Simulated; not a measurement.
# MoTe2 on MoS2: bands of a van der Waals stack, part 4 of 5

Wanted: the spectral function of MoTe2 on MoS2 in each sheet's zone. Spin–orbit coupling is left out of the bands unless a step names it.

DFT, r2SCAN, plane-wave PAW, default files, scalar-relativistic (the session's first sound run).

So far, gap on the k-mesh (eV): step 2 (relaxing the atoms) 1.01; step 3 (effective bands) 1.01.

## 4. Unfolding onto the lower sheet

The supercell folds the bands of 4 small cells together. Projecting each state on the small cell's wave vectors undoes that and gives the initial-state part of what angle-resolved photoemission maps, without matrix elements.

Contents of input.yaml:

```yaml
crystal:
  lattice:
    - [6.2432520603, 0.0, 0.0]
    - [-3.1216260302, 5.4068148865, 0.0]
    - [0.0, 0.0, 23.8111240139]
  atoms:
    - { symbol: Te, position: [0.3340205016, 0.3340454928, 0.714442009] }
    - { symbol: Te, position: [0.6659545072, -2.49912e-05, 0.714442009] }
    - { symbol: Te, position: [2.49912e-05, 0.6659794984, 0.714442009] }
    - { symbol: Mo, position: [0.0, 0.0, 0.6404401525] }
    - { symbol: Mo, position: [0.3333333333, 0.6666666667, 0.6398810567] }
    - { symbol: Mo, position: [0.6666666667, 0.3333333333, 0.6399112744] }
    - { symbol: Te, position: [0.3314832683, 0.3313625176, 0.5657158598] }
    - { symbol: Te, position: [0.6686374824, 0.0001207507, 0.5657158598] }
    - { symbol: Te, position: [-0.0001207507, 0.6685167317, 0.5657158598] }
    - { symbol: S, position: [0.0, 0.0, 0.4180113244] }
    - { symbol: S, position: [-5.21889e-05, 0.4986196351, 0.4175741951] }
    - { symbol: S, position: [0.498671824, 5.21889e-05, 0.4175741951] }
    - { symbol: S, position: [0.5013803649, 0.501328176, 0.4175741951] }
    - { symbol: Mo, position: [0.3332261266, 0.1672324962, 0.3517206901] }
    - { symbol: Mo, position: [0.3333333333, 0.6666666667, 0.3516345621] }
    - { symbol: Mo, position: [0.8327675038, 0.1659936304, 0.3517206901] }
    - { symbol: Mo, position: [0.8340063696, 0.6667738734, 0.3517206901] }
    - { symbol: S, position: [0.0, 0.0, 0.2858182536] }
    - { symbol: S, position: [-0.0001040685, 0.4994026675, 0.2857324261] }
    - { symbol: S, position: [0.499506736, 0.0001040685, 0.2857324261] }
    - { symbol: S, position: [0.5005973325, 0.500493264, 0.2857324261] }
kpoints:
  mp_grid: { grid: [6, 6, 1] }
scf:
  occupations: { method: fermi_dirac, width: 0.02 }
  n_extra_bands: 24
hamiltonian:
  xc: r2scan
  pseudopotentials: { kind: paw }
output:
  forces: true
  write_potential: true
  volumetric_format: []
  eigenstates:
    kpoints:
      - [-0.33333333, -0.33333333, 0.0]
      - [-0.375, -0.375, 0.0]
      - [-0.41666667, -0.41666667, 0.0]
      - [-0.45833333, -0.45833333, 0.0]
      - [0.5, 0.5, 0.0]
      - [0.45833333, 0.45833333, 0.0]
      # [... 29 more points ...]
      - [-0.25, 0.5, 0.0]
      - [-0.29166667, -0.41666667, 0.0]
    e_range: [-6.0, 4.0]
    unfold:
      supercell_matrix: [[2, 0, 0], [0, 2, 0], [0, 0, 1]]
      layers: { axis: 3, edges: [0.001752, 0.491867, 0.998421] }
efield:
  axis: 3
  dipole_correction: true
```

The run is started by

```sh
dft run input.yaml --threads 4 --pin off --max-ram 14336MiB --backend cpu --events-out ev --progress --plain --runs-dir out
```

Numbers of over 12 decimals in the logs are rounded to 6 here.

The log of the run:

```text
[...]
Crystal: 21 atoms, lattice volume = 803.771 Å³
Basis set: ecut = 500 eV, 20367 PW (Γ), exchange–correlation on 192×192×720 points (64 copies of the dense FFT grid, shifted against one another)
Bands: 145, of which v1, the nominal top of the filled ones, is band 121 counted from 1 (120 counted from 0)
Symmetry: 3 space group operations
[...]
k-points: 8 of 36 (time reversal used)
[...]
SCF iter   1: F=—  HF=-84002.364710 eV  |F-HF|=—  |Δ(HF+E_count)|=         —  Δρ=6.59e-3  dr2=6.86e-1  dr2_τ=2.67e-1  ethr=1.77e-3  p=0.151 e·Å  D=3.40e-2 V/Å  ΔV_dip=-0.81 eV  dr2_dipole=7.99e-2  V_vac-E_F(+/−)=4.34/5.15 eV  ⟨swp⟩=8.0  Hψ=5024  notcnv=0  defer=3
[...]
SCF iter  15: F=-84002.616422 eV  HF=-84002.616422 eV  |F-HF|=7.09e-9  |Δ(HF+E_count)|=  3.93e-10  Δρ=1.06e-6  dr2=2.15e-8  dr2_τ=1.79e-9  ethr=4.13e-11  p=0.020 e·Å  D=4.51e-3 V/Å  ΔV_dip=-0.11 eV  dr2_dipole=2.27e-10  V_vac-E_F(+/−)=4.61/4.72 eV  ⟨swp⟩=9.0  Hψ=6931  notcnv=0
SCF 1 converged in 15 iterations: F = -84002.616422 eV  dr2 = 2.15e-8
[...]
SCF converged after 15 iterations
Free energy (F): -84002.616422 eV
[...]
Internal energy: -84002.616422 eV  (E = F + TS)
E sigma→0 (E₀):  -84002.616422 eV
Fermi energy:    4.491194 eV
Dipole field:    D = 0.004502 V/Å  (p = 0.019996 e·Å, saw-weighted, corrected)
Work function:   Φ+ = 4.6115 eV   Φ− = 4.7187 eV
[...]
--- Forces (eV/Å), atoms counted from 1 ---
  atom   1  Te    -0.00071700    -0.00108864     0.04755563
  atom   2  Te     0.00130129    -0.00007662     0.04755563
  atom   3  Te    -0.00058429     0.00116526     0.04755563
  atom   4  Mo     0.00000000     0.00000000     0.03451369
  atom   5  Mo     0.00000000     0.00000000     0.01931003
  atom   6  Mo     0.00000000    -0.00000000     0.01879926
  atom   7  Te    -0.00056616    -0.00080952     0.04779157
  atom   8  Te     0.00098414    -0.00008555     0.04779157
  atom   9  Te    -0.00041799     0.00089507     0.04779157
  atom  10  S     -0.00000000     0.00000000    -0.01976933
  atom  11  S      0.00298770    -0.00630042    -0.02090641
  atom  12  S     -0.00695018     0.00056279    -0.02090641
  atom  13  S      0.00396247     0.00573764    -0.02090641
  atom  14  Mo    -0.00172134     0.00488255    -0.01715436
  atom  15  Mo    -0.00000000     0.00000000    -0.00978244
  atom  16  Mo    -0.00336775    -0.00393200    -0.01715436
  atom  17  Mo     0.00508909    -0.00095055    -0.01715436
  atom  18  S     -0.00000000    -0.00000000    -0.05893495
  atom  19  S     -0.00036165     0.00065424    -0.05204882
  atom  20  S      0.00074741    -0.00001392    -0.05204882
  atom  21  S     -0.00038576    -0.00064032    -0.05204882
  max |Σ_I F_I| component: 1.51e-4 eV/Å
--- Band table (eV; the first three rows and the last of 8) ---
  k-point 0: bands = [... 117 lower, 3.1136, 3.8915, 3.9817, 3.9817, 4.9962, 5.0064, 5.7152, 5.7152, ... 20 higher]
  k-point 1: bands = [... 117 lower, 3.3078, 3.7760, 3.8255, 3.8356, 5.2001, 5.2552, 5.6556, 5.6783, ... 20 higher]
  k-point 2: bands = [... 117 lower, 3.3769, 3.5101, 3.5669, 3.6759, 5.3810, 5.4057, 5.5391, 5.5689, ... 20 higher]
  k-point 7: bands = [... 117 lower, 3.0766, 3.0960, 3.1015, 3.1289, 5.1053, 5.1260, 5.1305, 5.1305, ... 20 higher]
```

It took 5.6 min on 4 threads of Arm Neoverse V2, shared host; peak memory 6.2 GiB; 22 min of CPU time.

A(k,E), total over k along the path and E. Zero: valence-band maximum.

Ten even steps from '0' (0.1 eV⁻¹) to '9' (7.7 eV⁻¹), each cell a mean:
```
000010021000000001332344430000
420000112200000121023221222134
024321001244654311211111244520
221344333589789763222344432122
222345676620001355655432233222
123332133210001133332100012321
200000100001110000000001000002
000000000000000000000000000000
000000000000110000000000000000
000000000232223310001110111000
122321033211111123310000001221
543013421111212100110011112345
213553223211211122122223333222
000113333222122211336666310100
000025420134443223343100221000
000330012232223324543210122100
124201223412331353112444453321
554233122255555313422221123244
520210121232123310132011000346
356321233300000232101333335652
544454344211111144111222321146
231003410012211001432211135532
```
Columns: k along the path (Å⁻¹) from 0 to 3.17; rows upwards: E (eV) from -5.19 to 3.52.

A(k,E), top over k along the path and E. Zero: valence-band maximum.

Ten even steps from '0' (0.04 eV⁻¹) to '9' (3.63 eV⁻¹), each cell a mean:
```
011111000000110010132334200000
310001332101001100003333420123
011011012332222210013333363210
011221111233223333443433333110
444568875310000245542000002444
012221123331003333333200122110
000000000002430000000012100000
000000000000000000000000000000
000000000001320000000011100000
000000001565446631012321233100
245642266422012358621000112442
653126842001210001321133210136
434475322111211111255421234444
000211001013232111126456531200
111135530120001111111100143001
001320013310001244444311135300
003310001112221111112454431320
697543332111011113443332232465
941001310000000000010013100269
255332012110000113211101025532
621211212322222331012355752247
121001000134433100000000135420
```
Columns: k along the path (Å⁻¹) from 0 to 3.17; rows upwards: E (eV) from -5.19 to 3.52.

A(k,E), bottom over k along the path and E. Zero: valence-band maximum.

Values in eV⁻¹, 12 rows by 16 columns, each cell a mean:
```
1.0 0.2 0.1 0.4 1.1 0.2 0.1 0.1 0.6 1.3 1.4 1.2 1.2 1.6 0.6 1.1
1.5 2.4 1.8 0.9 0.5 2.9 4.8 4.3 1.9 1.2 0.6 0.4 1.1 1.3 2.0 1.5
0.2 1.0 1.4 1.9 3.0 2.2 0.4 0.9 2.8 2.2 2.3 2.2 1.5 1.3 1.0 0.2
1.2 0.4 0.7 1.1 0.5 0.1 0.1 0.1 0.1 0.5 0.3 0.1 0.1 0.1 0.4 1.2
0.0 0.0 0.0 0.0 0.0 0.1 0.1 0.1 0.0 0.0 0.0 0.0 0.0 0.0 0.0 0.0
0.3 0.1 0.0 0.0 0.2 0.3 0.4 0.4 0.2 0.1 0.0 0.0 0.0 0.0 0.1 0.3
1.1 1.3 0.5 0.3 1.0 1.0 0.8 0.8 1.1 0.5 0.1 0.3 0.8 1.2 1.2 1.0
0.0 0.1 1.2 2.4 1.5 1.2 0.9 1.1 1.1 1.4 2.0 2.3 1.8 0.4 0.1 0.0
0.1 0.9 1.0 1.1 1.0 1.4 2.3 2.0 1.6 2.0 1.6 0.9 0.7 1.7 0.5 0.1
1.3 0.4 1.2 0.5 1.6 2.4 3.3 3.2 1.7 1.4 0.6 0.6 0.7 0.7 1.4 1.3
1.5 2.2 0.8 1.2 1.6 1.5 0.3 0.6 1.9 0.5 1.0 1.3 1.3 1.2 2.0 1.6
2.0 1.6 2.1 2.6 1.2 0.1 0.1 0.1 0.4 2.2 1.6 1.1 0.5 0.9 1.3 1.9
```
Columns: k along the path (Å⁻¹) from 0 to 3.17; rows upwards: E (eV) from -5.19 to 3.52.

Peaks of A(k,E) at the labelled points: for each region the eleven nearest the zero at most, each over 6 % of that point's highest, and the highest may be left out; weight and spread sum the levels within three half widths or 0.3 eV, so near peaks share levels. Peaks of the spectral function, the first 40 of 91 rows:

```
point  weight on  E (eV)  A (1/eV)  weight near the peak  rms spread of levels (eV)
    K      total   -3.27     5.978                 0.901                          0
    K      total   -2.21     1.278                 0.256                      0.059
    K      total   -1.31     5.519                  0.87                      0.009
    K      total   -0.89     11.35                 2.191                      0.028
    K      total    1.13     6.874                 1.099                      0.009
    K      total    1.65      4.09                 0.893                      0.075
    K      total    1.89     1.008                 0.987                       0.15
    K      total    2.29     6.162                 1.065                      0.041
    K      total    2.97     5.619                 1.728                      0.062
    K      total    3.05     6.096                 1.728                      0.062
    K        top   -4.57     7.761                 1.518                      0.082
    K        top   -4.35     1.624                 1.425                      0.072
    K        top   -3.69     11.73                 2.495                      0.041
    K        top   -2.21     1.242                 0.255                      0.058
    K        top   -1.31     5.229                 0.837                      0.009
    K        top   -0.89     6.533                 1.199                      0.027
    K        top    1.65     3.941                 0.886                      0.075
    K        top    1.89     0.867                 0.969                      0.145
    K        top    2.97     3.647                 0.724                      0.039
    K     bottom   -4.67     5.451                 0.978                      0.045
    K     bottom   -4.03     6.077                 0.953                          0
    K     bottom   -3.71     1.074                 0.196                      0.041
    K     bottom   -3.27     5.373                 0.849                          0
    K     bottom   -0.87      5.05                 0.992                      0.026
    K     bottom    1.13     6.268                 1.002                      0.007
    K     bottom    2.29     5.957                 0.972                      0.015
    K     bottom    2.91     2.261                 1.003                      0.065
    K     bottom    3.05     4.658                 1.003                      0.065
    Γ      total   -2.39      12.6                 1.999                          0
    Γ      total   -1.89     1.651                 0.315                      0.052
    Γ      total   -1.79     1.483                 1.238                      0.126
    Γ      total   -1.57     5.668                 1.057                      0.075
    Γ      total   -1.07     1.351                 1.024                      0.069
    Γ      total   -0.87     5.754                 1.024                      0.069
    Γ      total   -0.09     4.849                  1.28                      0.045
    Γ      total   -0.01     5.336                  1.28                      0.045
    Γ      total    1.03     4.307                 0.696                      0.005
    Γ      total    2.23     14.26                 4.407                      0.114
    Γ      total    2.43     13.65                 4.585                      0.124
    Γ        top   -1.89     1.417                 0.311                      0.052
```

The planar mean, electrostatic potential oscillates, so the rows of the table below give means over windows of 1 Å about each position, cut where the curve ends. Its maxima inside the range that stand out by 2 % of the span (Å: eV): 7.4: -7.22, 9.3: -7.13, 11.6: 4.56, 13.5: 0.675, 17.1: 0.645. Its minima: 6.9: -8.95, 8.3: -20.0, 9.8: -8.98, 12.8: -2.60, 15.2: -13.6, 17.6: -2.70.

From the valence-band maximum. The planar mean, electrostatic potential by z; means over each step:

z (Å), planar mean, electrostatic potential (eV) and a bar from the least value:
```
        0        5.2 ##############################
        1        5.2 ##############################
        2        5.2 ##############################
        3        5.2 ##############################
        4        5.2 ##############################
        5        5.0 ##############################
        6       -0.2 ######################
        7       -8.3 ##########
        8      -14.7 
        9      -11.7 #####
       10       -7.7 ##########
       11        2.3 ##########################
       12        3.6 ###########################
       13       -1.1 #####################
       14       -3.0 ##################
       15      -10.8 ######
       16       -6.5 ############
       17       -1.0 #####################
       18        0.7 #######################
       19        4.8 #############################
       20        5.1 ##############################
       21        5.1 ##############################
       22        5.1 ##############################
       23        5.1 ##############################
```

Regions along c: top from 11.7 to 23.8 Å, bottom from 0.0 to 11.7 Å.

States with weight above 0.08 nearest the zero at Γ of the zone, within the window kept, -5.5 to 3.5 eV (levels that the program groups as degenerate share a row):

```
E (eV)  weight, total  weight, top  weight, bottom
 -1.89           0.18         0.18            0.00
 -1.78           0.12         0.12            0.00
 -1.58           0.31         0.17            0.13
 -1.57           0.56         0.30            0.26
 -1.07           0.14         0.14            0.00
 -0.87           0.88         0.28            0.60
 -0.09           0.59         0.46            0.13
  0.00           0.69         0.69            0.00
  1.01           0.35         0.35            0.00
  1.02           0.35         0.35            0.00
```

States with weight above 0.08 nearest the zero at M of the zone, within the window kept, -5.5 to 3.5 eV (levels that the program groups as degenerate share a row):

```
E (eV)  weight, total  weight, top  weight, bottom
 -1.58           0.23         0.02            0.21
 -1.57           0.15         0.03            0.12
 -1.49           0.65         0.16            0.49
 -1.07           0.62         0.62            0.00
 -0.09           0.14         0.14            0.00
  0.00           0.44         0.43            0.00
  1.01           0.22         0.22            0.00
  1.02           0.22         0.22            0.00
  1.73           0.67         0.00            0.67
  1.74           0.33         0.00            0.33
```

The largest force component on a free atom is 0.059 eV/Å, a little over the usual target of 0.03 eV/Å.

(Part 4 of 5 ends here.)

[Logs are printed without paths, hosts, clocks, repeated set-up lines and the standing remarks that a program may print on its own settings, such as how far it seeks lower states.]

[Hosts, paths, dates, database ids (printed as entryN), source tags and the programs' standing remarks are cut or masked in the printed files.]

[Maps of the electrostatic potential energy from the program leave out the sawtooth potential of an applied field or a dipole correction, so their vacuum need not be flat; work functions include it.]
